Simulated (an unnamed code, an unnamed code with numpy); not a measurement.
# CdPbS2 (invented, CuAu-ordered zincblende type): doping and the phonons, part 3 of 3

Aim: how do added electrons or holes change the phonons of CdPbS2 (invented, CuAu-ordered zincblende type)? The cell was relaxed beforehand at this level; its volume lies 18.0 % over that of the starting entry.

unnamed code; DFT PBEsol, scalar-relativistic, plane waves, PAW.

So far. Step 9 (Ground state, charge 0 e/cell): At this level the gap is 1.05 eV on the k-mesh of the self-consistent run, which can miss the band edges. The relaxed cell has a = 4.311, c = 6.331 Å (conventional setting).

## Step 14: Phonons, charge 0.16 e/cell

Contents of input.yaml:

```yaml
crystal:
  lattice:
    - [4.3114907807, 0.0, 0.0]
    - [0.0, 4.3114907807, 0.0]
    - [0.0, 0.0, 6.3310129922]
  atoms:
    - { symbol: Cd, position: [0.0, 0.0, 0.0] }
    - { symbol: Pb, position: [0.5, 0.5, 0.5] }
    - { symbol: S, position: [0.0, 0.5, 0.2136100115] }
    - { symbol: S, position: [0.5, 0.0, 0.7863899885] }
total_charge: 0.16
kpoints:
  mp_grid: { grid: [8, 8, 6] }
hamiltonian:
  xc: pbesol
scf:
  occupations: { method: fermi_dirac, width: 0.05 }
  n_extra_bands: 10
output:
  eigenvalues: true
phonons:
  method: dfpt
```

Started as:

```bash
$ dft run input.yaml --threads 4 --pin off --max-ram 8192MiB --backend cpu --events-out ev --progress --plain --runs-dir out
```

Numbers of over 12 decimals in the logs are rounded to 6 here.

The program printed:

```text
[...]
Crystal: 4 atoms, lattice volume = 117.687 Å³
Basis set: ecut = 420 eV, 2309 PW (Γ), exchange–correlation on 60×60×90 points (8 copies of the dense FFT grid, shifted against one another)
Bands: 33, of which v1, the nominal top of the filled ones, is band 23 counted from 1 (22 counted from 0)
Symmetry: 8 space group operations
k-points: 100 of 384 (irreducible under 4 space group operations, time reversal used)
[...]
k-point 1: bands = [... 19 lower, 3.4775, 4.8395, 4.8395, 5.1150, 7.8280, 8.3706, 9.5829, 9.5829, ... 6 higher]
  k-point 2: bands = [... 19 lower, 3.6842, 4.5327, 4.5327, 5.7298, 7.5880, 8.7127, 9.6533, 9.8713, ... 6 higher]
  k-point 99: bands = [... 19 lower, 2.9221, 2.9221, 3.3708, 6.1715, 8.7621, 8.7621, 10.7027, 11.0314, ... 6 higher]
[...]
ASR residual: 6.630e-5 → 0.000e0 eV/Å²; symmetrization residual: 1.175e-5 eV/Å²
  ASR residual per site (eV/Å²): 5.35e-5 3.05e-5 6.63e-5 6.63e-5
[...]
[key lines of the parts left out:]
SCF converged after 10 iterations
Free energy (F): -21711.435321 eV
Fermi energy:    5.965906 eV
```

Run time: 43 s. Hardware: 4 threads of Intel Xeon Platinum 8488C (Sapphire Rapids), shared host; peak memory 1.5 GiB.

## Step 15: Self-consistent run, charge 0.4 e/cell

input.yaml, as its differences from that of step 14:

```diff
@@ -10,3 +10,3 @@
     - { symbol: S, position: [0.5, 0.0, 0.7863899885] }
-total_charge: 0.16
+total_charge: 0.4
 kpoints:
@@ -19,4 +19,5 @@
 output:
+  forces: true
+  stress: true
   eigenvalues: true
-phonons:
-  method: dfpt
+  populations: true
```

The program printed:

```text
[...]
Crystal: 4 atoms, lattice volume = 117.687 Å³
Basis set: ecut = 420 eV, 2309 PW (Γ), exchange–correlation on 60×60×90 points (8 copies of the dense FFT grid, shifted against one another)
Bands: 33, of which v1, the nominal top of the filled ones, is band 23 counted from 1 (22 counted from 0)
Symmetry: 8 space group operations
[...]
k-points: 60 of 384 (time reversal used)
[...]
k-point 2: bands = [... 19 lower, 3.6329, 4.4864, 4.4864, 5.6758, 7.6075, 8.7505, 9.7061, 9.8697, ... 6 higher]
  k-point 59: bands = [... 19 lower, 2.8977, 2.8977, 3.3686, 6.0849, 8.7835, 8.7835, 10.7000, 11.0773, ... 6 higher]
--- Löwdin populations: 4 sites ---
  site symbol       q [e]
     0     Cd     18.7224
     1     Pb     13.3895
     2      S      6.6242
     3      S      6.6242
  spilling = 0.005254 (of n_electrons = 45.600000)
[key lines of the parts left out:]
SCF converged after 8 iterations
Free energy (F): -21712.846123 eV
Fermi energy:    5.799243 eV
P = ⅓ Tr σ = -0.8932 GPa (-8.932 kbar)
```

Elapsed: 4.6 s, on 4 threads; peak memory 0.63 GiB; 17 s of CPU time.

## Step 16: Phonons, charge 0.4 e/cell

input.yaml, as its differences from that of step 15:

```diff
@@ -19,5 +19,4 @@
 output:
-  forces: true
-  stress: true
   eigenvalues: true
-  populations: true
+phonons:
+  method: dfpt
```

The program printed:

```text
[...]
Crystal: 4 atoms, lattice volume = 117.687 Å³
Basis set: ecut = 420 eV, 2309 PW (Γ), exchange–correlation on 60×60×90 points (8 copies of the dense FFT grid, shifted against one another)
Bands: 33, of which v1, the nominal top of the filled ones, is band 23 counted from 1 (22 counted from 0)
Symmetry: 8 space group operations
k-points: 100 of 384 (irreducible under 4 space group operations, time reversal used)
[...]
k-point 1: bands = [... 19 lower, 3.4319, 4.7834, 4.7834, 5.0642, 7.8554, 8.4081, 9.5890, 9.5890, ... 6 higher]
  k-point 2: bands = [... 19 lower, 3.6330, 4.4864, 4.4864, 5.6758, 7.6075, 8.7505, 9.7060, 9.8698, ... 6 higher]
  k-point 99: bands = [... 19 lower, 2.8978, 2.8978, 3.3686, 6.0850, 8.7835, 8.7835, 10.7000, 11.0773, ... 6 higher]
[...]
ASR residual: 7.173e-5 → 0.000e0 eV/Å²; symmetrization residual: 1.717e-5 eV/Å²
  ASR residual per site (eV/Å²): 3.05e-5 3.57e-5 7.17e-5 7.17e-5
[...]
[key lines of the parts left out:]
SCF converged after 11 iterations
Free energy (F): -21712.846123 eV
Fermi energy:    5.799278 eV
```

The job ended after 43 s (4 threads; peak memory 1.5 GiB; 2.7 min of CPU time).

## Step 17: The series

This step: DFT PBEsol, scalar-relativistic, plane waves, PAW (unnamed code with numpy post-processing).

At the cell of the ground state; adiabatic phonons, no LO-TO term. Series, by row:

```csv
cell charge x on a uniform background (positive: holes) (e/cell),carriers (cm^-3),pressure change (GPa),gap between the band sets (eV),Fermi level - valence top (eV),largest force component (eV/Å),highest Γ mode (cm⁻¹),lowest optical Γ mode (cm⁻¹),lowest mode off Γ (cm⁻¹)
-0.4,3.40e21,0.407,0.9986,1.544,0.1111,236.1,26.3,-
-0.16,1.36e21,0.13,1.026,1.393,0.0481,250.3,34.6,-
-0.04,3.40e20,0.039,1.041,1.218,0.0076,256.1,37.5,-
0,0,-0.001,1.045,-,4.00e-4,258.7,38.1,-
0.04,3.40e20,-0.094,1.068,-0.108,0.0284,253.7,38.7,-
0.16,1.36e21,-0.364,1.133,-0.2056,0.1069,244.8,40,-
0.4,3.40e21,-0.892,1.264,-0.2857,0.277,234.3,42.3,-
```

The frequency by cell charge x on a uniform background (positive: holes):

```csv
cell charge x on a uniform background (positive: holes) (e/cell),highest Γ mode (cm⁻¹),lowest optical Γ mode (cm⁻¹)
-0.400,236,26.3
-0.160,250,34.6
-0.040,256,37.5
0.000,259,38.1
0.040,254,38.7
0.160,245,40
0.400,234,42.3
```

## Step 18: Results

- cell charge x on a uniform background (positive: holes) (e/cell), first and last: -0.4 and 0.4
- pressure change (GPa), first and last: 0.407 and -0.892
- gap between the band sets (eV), first and last: 0.9986 and 1.264
- Fermi level - valence top (eV), first and last: 1.544 and -0.2857
- largest force component (eV/Å), first and last: 0.1111 and 0.277
- highest Γ mode (cm⁻¹), first and last: 236.1 and 234.3
- lowest optical Γ mode (cm⁻¹), first and last: 26.3 and 42.3

**Reading.** With electrons at 3.4e21 cm⁻³ the highest zone-centre frequency falls by 8.7 %. With holes at 3.4e21 cm⁻³ the highest zone-centre frequency falls by 9.4 %. The highest zone-centre frequency goes from 259 to 234 cm⁻¹ at the last point. Frequencies are ranked by size, not followed by pattern, so where modes cross a single mode can soften far more than these figures show. In the members of the series only the zone centre was solved for the phonons. The ions stay at the places of the neutral crystal. The added charge is neutralised by a uniform background, so no dopant atoms are present, and the pressure of such a cell depends on that convention. Spin–orbit coupling is left out, which can shift and split bands of the heavier elements. The structure was built on a prototype and is not known to exist; its stability against other structures was not tested.

[Launcher and loader lines and one remark on files are left out of these logs.]

[Logs are printed without paths, hosts, clocks, repeated set-up lines and the standing remarks that a program may print on its own settings, such as how far it seeks lower states.]

[Hosts, paths, dates, database ids (printed as entryN), source tags and the programs' standing remarks are cut or masked in the printed files.]
